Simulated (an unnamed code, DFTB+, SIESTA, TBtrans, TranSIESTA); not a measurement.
## Transport through H2 in line between two Pt chains (relaxed at zero bias, lead layers held)

Aim: how much does the transmission of H2 in line between two Pt chains (relaxed at zero bias, lead layers held) hang on the level of theory? The current runs along the third cell vector; the first and last atoms are layers of the leads.

Program: SIESTA 5.4.2, the unnamed code, TranSIESTA 5.4.2, TBtrans 5.4.2 and DFTB+ 25.1. Level of theory: PBE, numerical atomic orbitals (DZP), PseudoDojo norm-conserving files converted to PSML; other levels are named step by step, in the first sound run; inputs show where later runs differ. Results are calculated unless marked as measured.

**1. Starting point**

The cell holds 14 atoms: 12 Pt and 2 H. Cell: a = 9.000 Å, b = 9.000 Å, c = 30.156 Å, α = 90.0°, β = 90.0°, γ = 90.0°. Regions: left electrode layer, 4 atoms (4 Pt); scattering region, 6 atoms (4 Pt and 2 H); right electrode layer, 4 atoms (4 Pt). Vacuum lies along a and b. The structure's axis is c.

**2. Relaxation with the leads held**

The cell was put together by a script, and a conductance hangs on how the channel binds, so the channel relaxes first, in a cell of fixed length. The input lists the atoms that are held; the electrode layers are among them, since they must match the electrode run.

The input, RELAX.fdf:

```
SystemLabel RELAX
NumberOfAtoms 14
NumberOfSpecies 2
%block ChemicalSpeciesLabel
  1 78 Pt
  2 1 H
%endblock ChemicalSpeciesLabel
LatticeConstant 1.0 Ang
%block LatticeVectors
  9.000000 0.000000 0.000000
  0.000000 9.000000 0.000000
  0.000000 0.000000 30.155600
%endblock LatticeVectors
AtomicCoordinatesFormat Ang
%block AtomicCoordinatesAndAtomicSpecies
  4.500000 4.500000 1.200000 1
  4.500000 4.500000 3.600000 1
  4.500000 4.500000 6.000000 1
  4.500000 4.500000 8.400000 1
  4.500000 4.500000 10.800000 1
  4.500000 4.500000 13.200000 1
  4.500000 4.500000 14.652800 2
  4.500000 4.500000 15.502800 2
  4.500000 4.500000 16.955600 1
  4.500000 4.500000 19.355600 1
  4.500000 4.500000 21.755600 1
  4.500000 4.500000 24.155600 1
  4.500000 4.500000 26.555600 1
  4.500000 4.500000 28.955600 1
%endblock AtomicCoordinatesAndAtomicSpecies
XC.Functional GGA
XC.Authors PBE
PAO.BasisSize DZP
PAO.EnergyShift 0.01 Ry
PAO.SplitNorm 0.15
Mesh.Cutoff 300 Ry
ElectronicTemperature 800 K
Spin non-polarized
MaxSCFIterations 100
SCF.MustConverge false
SCF.DM.Tolerance 0.0002
SCF.H.Tolerance 0.002 eV
SCF.Mixer.Method Pulay
SCF.Mixer.Weight 0.1
SCF.Mixer.History 10
WriteMullikenPop 1
%block kgrid.MonkhorstPack
  1 0 0 0.0
  0 1 0 0.0
  0 0 3 0.0
%endblock kgrid.MonkhorstPack
MD.TypeOfRun Broyden
MD.Steps 40
MD.MaxForceTol 0.05 eV/Ang
MD.MaxDispl 0.15 Ang
Geometry.Must.Converge false
WriteForces true
WriteMDXmol true
%block Geometry.Constraints
  atom [1 -- 4]
  atom [11 -- 14]
%endblock Geometry.Constraints
```

Launch:

```bash
$ OMP_NUM_THREADS=1 siesta RELAX.fdf > relax.out
```

Numbers of over 12 decimals in the logs are rounded to 6 here.

The log of the run:

```text
[set-up: chosen lines alone; mixer, timer, moment and ruler lines and repeats of a warning are left out throughout]
                           *  WELCOME TO SIESTA  *
reinit: Reading from file RELAX.fdf
reinit: System Label: RELAX
Semicore shell(s) with  8 electrons included in the valence for Pt
%block PAO.Basis                 # Define Basis set
# WARNING: This information might be incomplete!
Pt                    5                    # Species label, number of l-shells
 n=5   0   1                         # n, l, Nzeta
   2.496
   1.000
 n=6   0   2                         # n, l, Nzeta
   6.393      4.658
   1.000      1.000
 n=5   1   1                         # n, l, Nzeta
   2.949
   1.000
 n=6   1   1                         # n, l, Nzeta
   6.393
   1.000
 n=5   2   2                         # n, l, Nzeta
   4.859      3.270
   1.000      1.000
H                     1                    # Species label, number of l-shells
 n=1   0   2 P   1                   # n, l, Nzeta, Polarization, NzetaPol
   5.233      3.529
   1.000      1.000
%endblock PAO.Basis
siesta: System type = chain
initatomlists: Number of atoms, orbitals, and projectors:     14   238   394
redata: Spin configuration                          = none
redata: Mesh Cutoff                                 =   300.0000 Ry
redata: Max. number of SCF Iter                     =      100
Total number of electrons:   218.000000
siesta: k-grid: Number of k-points = 2
  [ 1 -- 4 ]
  [ 11 -- 14 ]
                        Begin Broyden opt. move =      0
Attempting to read DM from file... Failed...
InitMesh: MESH = 96 x 96 x 320 = 2949120
InitMesh: Mesh cutoff (required, used) =   300.000   311.219 Ry
[...]
iscf     Eharris(eV)        E_KS(eV)     FreeEng(eV)     dDmax    Ef(eV) dHmax(eV)
   scf:    1   -42365.942860   -42539.388014   -42539.772340  2.007373 -1.645608 26.826685
   scf:    2   -41208.474173   -42166.130179   -42166.473069  2.358216 -2.063743100.104251
   scf:    3   -42399.202158   -42573.032496   -42573.334702  2.079579 -2.703229 22.756834
   scf:    4   -42587.845069   -42603.082274   -42603.429045  1.035856 -4.599706 10.920816
   scf:    5   -42608.449183   -42613.744147   -42614.128927  0.367135 -4.991426  3.948538
   scf:    6   -42614.764969   -42614.602950   -42614.977567  0.075972 -5.061496  1.546907
   scf:    7   -42611.474079   -42613.811537   -42614.247515  0.073194 -5.111342  3.646221
   scf:    8   -42614.592367   -42614.232325   -42614.668326  0.014490 -5.103988  2.720111
   scf:    9   -42614.256056   -42614.721794   -42615.172842  0.059463 -5.076652  1.068076
   scf:   10   -42614.513499   -42614.631531   -42615.094330  0.017209 -5.072242  1.501757
   scf:   11   -42614.172751   -42614.648959   -42615.143958  0.042417 -5.086615  1.205431
   scf:   12   -42614.782038   -42614.728206   -42615.221918  0.008702 -5.083384  0.614076
[... 72 or more further cycles, with the geometry moves between them ...]
   scf:   12   -42615.566464   -42615.566491   -42616.026542  0.000062 -5.048119  0.001960
SCF Convergence by DM+H criterion
max |DM_out - DM_in|         :     0.0000618028
max |H_out - H_in|      (eV) :     0.0019600713
SCF cycle converged after 12 iterations
[...]
siesta: E_KS(eV) =           -42615.5665
[...]
Max    0.141808    constrained
[...]
Begin Broyden opt. move =      5
[...]
InitMesh: MESH = 96 x 96 x 320 = 2949120
InitMesh: Mesh cutoff (required, used) =   300.000   311.219 Ry
[...]
iscf     Eharris(eV)        E_KS(eV)     FreeEng(eV)     dDmax    Ef(eV) dHmax(eV)
   scf:    1   -42615.473699   -42615.528740   -42615.985315  0.011960 -5.045400  0.679522
   scf:    2   -41969.321026   -42401.122773   -42401.632503  0.558667 -4.848006 59.600262
   scf:    3   -42618.516585   -42615.560356   -42616.015858  0.556958 -5.048358  0.348848
   scf:    4   -42615.566161   -42615.568308   -42616.026789  0.008280 -5.046944  0.073983
   scf:    5   -42615.565614   -42615.567959   -42616.026009  0.003334 -5.046910  0.135318
   scf:    6   -42615.568882   -42615.569029   -42616.027066  0.002228 -5.046911  0.043864
   scf:    7   -42615.568421   -42615.568786   -42616.027121  0.001010 -5.046849  0.025094
   scf:    8   -42615.568560   -42615.568696   -42616.027157  0.000489 -5.046827  0.014379
   scf:    9   -42615.568624   -42615.568666   -42616.027175  0.000279 -5.046875  0.004134
   scf:   10   -42615.568539   -42615.568603   -42616.027177  0.000086 -5.046877  0.002702
   scf:   11   -42615.568506   -42615.568555   -42616.027177  0.000046 -5.046877  0.001920
SCF Convergence by DM+H criterion
max |DM_out - DM_in|         :     0.0000463309
max |H_out - H_in|      (eV) :     0.0019197793
SCF cycle converged after 11 iterations
[...]
siesta: E_KS(eV) =           -42615.5686
[...]
Max    0.031151    constrained
[...]
outcoor: Relaxed atomic coordinates (Ang):
[...]
siesta: Final energy (eV):
siesta:  Band Struct. =   -7376.927281
siesta:       Kinetic =   12260.138196
siesta:       Hartree =   31191.896398
siesta:         Edftu =       0.000000
siesta:       Eso     =       0.000000
siesta:    Ext. field =       0.000000
siesta:         Exch. =   -7304.753582
siesta:         Corr. =    -455.441922
siesta:     Bulk bias =       0.000000
siesta:   Exch.-corr. =   -7760.195505
siesta:  Ion-electron =  -76461.493593
siesta:       Ion-ion =   -1845.914051
siesta:       Ekinion =       0.000000
siesta: D3 dispersion =       0.000000
siesta:         Total =  -42615.568555
siesta:         Fermi =      -5.046877
siesta: Atomic forces (eV/Ang):
siesta:      1    0.000000   -0.000000   -0.018541
siesta:      2   -0.000000    0.000000    0.103042
siesta:      3    0.000000    0.000000    0.295635
siesta:      4    0.000000   -0.000000   -2.129739
siesta:      5    0.000000   -0.000000    0.005458
siesta:      6    0.000000   -0.000000    0.003684
siesta:      7    0.000000    0.000000    0.031087
siesta:      8   -0.000000   -0.000000   -0.031151
siesta:      9   -0.000000    0.000000   -0.004174
siesta:     10    0.000000   -0.000000   -0.004347
siesta:     11    0.000000   -0.000000    2.129147
siesta:     12   -0.000000    0.000000   -0.295690
siesta:     13    0.000000   -0.000000   -0.103022
siesta:     14   -0.000000    0.000000    0.018616
siesta: ----------------------------------------
siesta:    Tot    0.000000   -0.000000    0.000005
[...]
WARNING: BASIS_ENTHALPY and BASIS_HARRIS_ENTHALPY files are deprecated. They will be removed in future releases.
[...]
Mulliken Atomic Populations:
Atom #   charge [q] valence [e]  Species
     1    -0.001591   18.001591  Pt
     2    -0.003528   18.003528  Pt
     3     0.010763   17.989237  Pt
     4    -0.003631   18.003631  Pt
     5    -0.000368   18.000368  Pt
     6     0.163277   17.836723  Pt
     7    -0.164905    1.164905  H
     8    -0.164904    1.164904  H
     9     0.163251   17.836749  Pt
    10    -0.000363   18.000363  Pt
    11    -0.003620   18.003620  Pt
    12     0.010757   17.989243  Pt
    13    -0.003541   18.003541  Pt
    14    -0.001598   18.001598  Pt
--------------------
 Total    -0.000000
[...]
InitMesh               6       0.028       0.168     0.10
[...]
Job completed
Job completed
```

Relaxation path:

| step | energy less that of the first step (eV) |
| --- | --- |
| 1 | 0.0000 |
| 2 | -0.4651 |
| 3 | -0.6268 |
| 4 | -0.8033 |
| 5 | -0.8105 |

The atoms that moved most (Å):

| atom | dx | dy | dz | length |
| --- | --- | --- | --- | --- |
| Pt6 | 0.000 | 0.000 | -0.186 | 0.186 |
| Pt9 | 0.000 | 0.000 | 0.186 | 0.186 |
| Pt5 | 0.000 | 0.000 | -0.107 | 0.107 |
| Pt10 | 0.000 | 0.000 | 0.107 | 0.107 |
| H7 | 0.000 | 0.000 | -0.022 | 0.022 |
| H8 | 0.000 | 0.000 | 0.022 | 0.022 |

Numbers from this step:

```
free energy                            : -42616.0272 eV
Fermi energy                           : -5.047 eV
orbitals                               : 238
largest force component on a free atom : 0.03115 eV/Å
geometry steps                         : 6
```

The path lists 5 of the run's 6 geometries; the energy of the last one is missing from the table. From the first geometry to the last the energy changes by -0.813 eV.

**3. The same cell by plane waves**

This step: PBE, plane waves with PAW; transmission by layers (unnamed code).

Plane waves have no basis tied to the atoms, so this run checks the orbital bases from outside. It uses PAW potentials and a periodic cell whose end atoms stand for the leads. Level: PBE, plane waves with PAW; transmission by layers.

The input, input.yaml:

```yaml
crystal:
  lattice:
    - [9.0, 0.0, 0.0]
    - [0.0, 9.0, 0.0]
    - [0.0, 0.0, 30.1556]
  atoms:
    - { symbol: Pt, position: [0.5000000001, 0.5000000001, 0.0397936039] }
    - { symbol: Pt, position: [0.5000000001, 0.5000000001, 0.1193808116] }
    - { symbol: Pt, position: [0.5000000001, 0.5000000001, 0.1989680192] }
    - { symbol: Pt, position: [0.5000000001, 0.5000000001, 0.2785552269] }
    - { symbol: Pt, position: [0.5000000001, 0.5, 0.3546024612] }
    - { symbol: Pt, position: [0.5000000001, 0.5000000001, 0.4315702021] }
    - { symbol: H, position: [0.5000000001, 0.5000000002, 0.4851853317] }
    - { symbol: H, position: [0.5000000001, 0.5000000001, 0.514814619] }
    - { symbol: Pt, position: [0.5000000003, 0.4999999999, 0.56842979] }
    - { symbol: Pt, position: [0.5, 0.5000000001, 0.645396812] }
    - { symbol: Pt, position: [0.5000000001, 0.5000000001, 0.7214447732] }
    - { symbol: Pt, position: [0.5000000001, 0.5000000001, 0.8010319809] }
    - { symbol: Pt, position: [0.5000000001, 0.5000000001, 0.8806191886] }
    - { symbol: Pt, position: [0.5000000001, 0.5000000001, 0.9602063963] }
kpoints:
  mp_grid: { grid: [1, 1, 3] }
hamiltonian:
  xc: pbe
scf:
  occupations: { method: fermi_dirac, width: 0.05 }
output:
  transmission:
    leads: [[0, 1]]
    e_range: [-2.0, 2.0]
    de: 0.05
    kmesh: [1, 1]
    reduced_basis: true
  write_potential: true
  write_density: true
  volumetric_format: npy
```

Launch:

```bash
$ dft run input.yaml --threads 1 --pin off --max-ram 4096MiB --backend cpu --events-out ev --progress --plain --runs-dir out
```

The log of the run:

```text
Warning: the atoms were moved onto the symmetric positions of the space group found under crystal.symmetry.tolerance 1.0e-5 (fractional; no operation is sought that the atoms, as they stand in a round, miss by more than twice it, and no atom is moved by as much as it), and the run uses the moved positions. Before a round's move an operation carried an atom to 1.85e-5 Å from where it should land, the largest such dist [...]
Engine: dft, x86_64-unknown-linux-gnu
Pseudopotentials: kind: paw
Pseudopotential: Pt, paw, valence charge 18, recommended cutoff 420 eV (normal), Pt.paw
Pseudopotential: H, paw, valence charge 1, recommended cutoff 420 eV (normal), H.paw
Functional definition: PBE
  parameter kappa = 0.804
  parameter beta = 0.066725
  exchange = pbe_x(kappa = kappa, mu = beta*pi^2/3)
  correlation = pbe_c(beta = beta)
Crystal: 14 atoms, lattice volume = 2442.604 Å³
Basis set: ecut = 420 eV, 47801 PW (Γ)
Bands: 131, of which v1, the nominal top of the filled ones, is band 109 counted from 1 (108 counted from 0)
Symmetry: 16 space group operations
Space group: P4/mmm (ITA 123), of the structure as read, at distance tolerance 1.3e-4 Å
k-points: 2 of 3
Non-local potential: Pt, projectors of the file, l = 0: 3, l = 1: 2, l = 2: 2, l = 3: 1
Non-local potential: H, projectors of the file, l = 0: 2, l = 1: 1
PAW form: soft (Blöchl's): semilocal exchange-correlation on the pseudo side does not see the compensation charge
PAW one-centre angular grid: Pt, 590 points (default); XC on 64 Gauss nodes
PAW one-centre angular grid: H, 110 points (default); XC on 64 Gauss nodes
Initial density: superposition of atomic densities (neutral atoms: chi_scale 0, normalization atom), corrected by the library's trained network
Initial wavefunctions: pseudopotential atomic-orbital guess
Functional: x = pbe(κ = 0.804, μ = 0.219515), c = pbe(β = 0.066725)
SCF iter   1: F=—  HF=-150274.727959 eV  |F-HF|=—  |Δ(HF+E_count)|=         —  Δρ=5.74e-3  dr2=1.61e0  ethr=1.77e-3  ⟨swp⟩=7.0  Hψ=943  notcnv=0  defer=7
preconditioner: auto → LDOS  [metal: Δε(μ)=0.017 eV  Ē_g=4.821 eV  σ=0.050 eV  W_gap=0.09  n_scr=260 (ndim 8)  ℏωp=8.3 eV  f_vac=0.775  D(μ)=27.63/eV (n_scr^D=104)  β→1.0]
SCF iter   2: F=—  HF=-150274.712756 eV  |F-HF|=—  |Δ(HF+E_count)|=   1.52e-2  Δρ=2.14e-3  dr2=2.08e-1  ethr=7.40e-4  ⟨swp⟩=2.5  Hψ=324  notcnv=0  defer=13
SCF iter   3: F=—  HF=-150274.723107 eV  |F-HF|=—  |Δ(HF+E_count)|=   1.04e-2  Δρ=1.45e-3  dr2=2.09e-1  ethr=9.55e-5  ⟨swp⟩=2.0  Hψ=446  notcnv=0  defer=13
SCF iter   4: F=—  HF=-150274.713478 eV  |F-HF|=—  |Δ(HF+E_count)|=   9.63e-3  Δρ=7.69e-4  dr2=3.77e-2  ethr=9.55e-5  ⟨swp⟩=2.0  Hψ=400  notcnv=0  defer=13
SCF iter   5: F=—  HF=-150274.711722 eV  |F-HF|=—  |Δ(HF+E_count)|=   1.76e-3  Δρ=3.44e-4  dr2=7.97e-3  ethr=1.73e-5  ⟨swp⟩=2.5  Hψ=371  notcnv=0  defer=13
SCF iter   6: F=—  HF=-150274.711804 eV  |F-HF|=—  |Δ(HF+E_count)|=   8.16e-5  Δρ=1.99e-4  dr2=2.10e-3  ethr=3.65e-6  ⟨swp⟩=1.0  Hψ=249  notcnv=0  defer=13
SCF iter   7: F=—  HF=-150274.711864 eV  |F-HF|=—  |Δ(HF+E_count)|=   6.05e-5  Δρ=1.25e-4  dr2=8.62e-4  ethr=9.61e-7  ⟨swp⟩=1.0  Hψ=249  notcnv=0  defer=13
SCF iter   8: F=—  HF=-150274.711833 eV  |F-HF|=—  |Δ(HF+E_count)|=   3.12e-5  Δρ=6.41e-5  dr2=3.15e-4  ethr=3.95e-7  ⟨swp⟩=2.0  Hψ=281  notcnv=0  defer=13
SCF iter   9: F=—  HF=-150274.711875 eV  |F-HF|=—  |Δ(HF+E_count)|=   4.17e-5  Δρ=2.87e-5  dr2=5.26e-5  ethr=1.44e-7  ⟨swp⟩=1.0  Hψ=249  notcnv=0  defer=13
SCF iter  10: F=—  HF=-150274.713225 eV  |F-HF|=—  |Δ(HF+E_count)|=   1.35e-3  Δρ=1.19e-5  dr2=8.81e-6  ethr=2.41e-8  ⟨swp⟩=1.0  Hψ=262  notcnv=0  defer=13
SCF iter  11: F=—  HF=-150274.713227 eV  |F-HF|=—  |Δ(HF+E_count)|=   2.06e-6  Δρ=4.37e-6  dr2=1.40e-6  ethr=4.04e-9  ⟨swp⟩=2.0  Hψ=368  notcnv=0  defer=13
SCF iter  12: F=—  HF=-150274.713227 eV  |F-HF|=—  |Δ(HF+E_count)|=   8.14e-8  Δρ=2.18e-6  dr2=2.12e-7  ethr=6.42e-10  ⟨swp⟩=2.5  Hψ=393  notcnv=0  defer=13
SCF iter  13: F=—  HF=-150274.713227 eV  |F-HF|=—  |Δ(HF+E_count)|=   3.35e-8  Δρ=1.10e-6  dr2=1.25e-7  ethr=4.59e-11  ⟨swp⟩=21.0  Hψ=776  notcnv=0
SCF iter  14: F=-150274.713227 eV  HF=-150274.713227 eV  |F-HF|=5.24e-9  |Δ(HF+E_count)|=   6.17e-9  Δρ=3.42e-7  dr2=7.72e-9  ethr=4.59e-11  ⟨swp⟩=2.0  Hψ=459  notcnv=0
SCF 1 converged in 14 iterations: F = -150274.713227 eV  dr2 = 7.72e-9
  greatest PAW one-centre occupation: 1.000 electrons in one spin orbital (limit 2), on the Pt atom at site 9 (counted from 0), in its partial waves of l = 0
transmission: 38 of 228 steps passed
transmission: 76 of 228 steps passed
[...]
transmission: 228 of 228 steps passed
WARN: The output density's exchange-correlation potential varies sharply where the density is thin. Do not read a vacuum level from v_tot or v_xc, or from such a field of the output density. On a cell that repeats whose density bears no net charge and no dipole along the vacuum's axis use v_es (v_loc + v_h of the components); under efield.dipole_correction with no amplitude use v_es + v_field, which holds any externa [...]
SCF converged after 14 iterations
Free energy (F): -150274.713227 eV
Harris-Foulkes:  -150274.713227 eV  (|F-HF|=5.24e-9)
Internal energy: -150274.481153 eV  (E = F + TS)
E sigma→0 (E₀):  -150274.597190 eV
Entropy (-TS):   -0.232074 eV (-16.577 meV/atom)
Fermi energy:    -3.888270 eV
--- Per-component energies (eV) ---
  E_band       = -7135.057071
  E_kinetic    = 7669.047914
  E_local      = -72912.827834  (includes V_loc(G=0)·N_el)
  E_nonlocal   = 2427.454516
  E_hartree    = 31392.326941
  E_xc         = -3124.962949
  E_vxc        = -3606.853731  (∫ρ·V_xc dr)
  E_paw        = -113465.154797  (= ΣΔE_a)
  E_vpaw       = -3496.539950  (= ΣTr[D̂ρ^β])
  E_aug_tail   = -0.000305  (compensation charges beyond the density's cutoff)
  E_ewald      = -2260.364639
  E_smearing   = -0.232074  (= −TS)
  E_closure    = 0.000000  (closes the sum)
  Σ components = -150274.713227   (vs F -150274.713227, Δ=0.00e0)
--- Band table (eV) ---
  k-point 0: bands = [... 105 lower, -4.3040, -4.0467, -3.9037, -3.8875, -3.8875, -3.7268, -3.6734, -3.5669, ... 18 higher]
  k-point 1: bands = [... 105 lower, -4.3060, -4.1419, -3.9393, -3.9393, -3.9163, -3.7808, -3.6208, -3.4784, ... 18 higher]
--- Transmission ---
  basis      : 717 plane waves across, 38 finite elements along
  points     : 1, standing for a mesh of 1 x 1
  energies   : 81 from -2.000000 to 2.000000 eV about the Fermi level, 0.050000 eV apart; the leads are filled to 0.000000 eV, and channels, transmission and decay are at 0.000000 eV
  crystal 0  : Pt1, at the sites [0, 1], period 2.4000 Å, over 19.20 Å; its Hamiltonian steps by up to 32.5 meV: too much for a lead, lay more layers or, if its atoms are ordered, name the step of that order
    offset         : up to 0.0000 Å between an atom of the period and one for which it stands
    channels       : 4.000000e0 a spin
    conductance    : none, the energies end too early or step too widely for 300 K: set another output.transmission.e_range or a lower de, or, where they end at an eighth of basis.ecutwfc, a higher one
  junction   : crystal 0 to crystal 0, 0.70 to 28.45 Å
    transmission   : 1.124838e0 a spin
    error estimate : 1.145369e-5 a spin from the reduction of the transverse basis, at the most 2.281082e-4 at -0.450000 eV
    conductance    : none, the energies end too early or step too widely for 300 K: set another output.transmission.e_range or a lower de, or, where they end at an eighth of basis.ecutwfc, a higher one
```

Wall time 3.7 min (1 thread); peak memory 2.3 GiB.

This step gave:

```
free energy                     : -150274.7132 eV
transmission at the Fermi level : 1.125
```

One spin. Transmission against energy, zero at the Fermi level:

energy (eV), transmission and a bar from the least value:
```
   -2.000       1.02 #####
   -1.800       1.03 #####
   -1.600       0.97 ###
   -1.400       1.00 ####
   -1.200       0.97 ###
   -1.000       0.94 ##
   -0.800       0.95 ###
   -0.600       0.99 ####
   -0.450       1.71 ##############################
   -0.400       1.03 #####
   -0.200       1.07 #######
    0.000       1.12 #########
    0.100       1.14 ##########
    0.200       1.04 ######
    0.400       0.88 
    0.600       0.91 #
    0.800       0.89 
    1.000       0.91 #
    1.200       0.94 ##
    1.400       0.95 ###
    1.600       0.97 ###
    1.800       0.98 ####
    2.000       0.98 ####
```

One spin. The open channels of the lead by energy, zero at the Fermi level:

| energy (eV) | open channels of the lead |
| --- | --- |
| -2.000 | 3 |
| -1.800 | 3 |
| -1.600 | 3 |
| -1.400 | 4 |
| -1.200 | 6 |
| -1.000 | 6 |
| -0.800 | 6 |
| -0.600 | 6 |
| -0.400 | 6 |
| -0.200 | 4 |
| 0.000 | 4 |
| 0.200 | 4 |
| 0.400 | 3 |
| 0.600 | 3 |
| 0.800 | 3 |
| 1.000 | 1 |
| 1.200 | 1 |
| 1.400 | 1 |
| 1.600 | 1 |
| 1.800 | 1 |
| 2.000 | 1 |

The transmission at the Fermi level is 1.12.

At the Fermi level the transmission is 1.12.

(Part 1 of 4 ends here.)

[Logs are printed without paths, hosts, clocks, repeated set-up lines and the standing remarks that a program may print on its own settings, such as how far it seeks lower states.]

[Hosts, paths, dates, database ids (printed as entryN), source tags and the programs' standing remarks are cut or masked in the printed files.]

[The hand estimate by Mott's formula is printed only where it lies within 25 % of the full integral.]
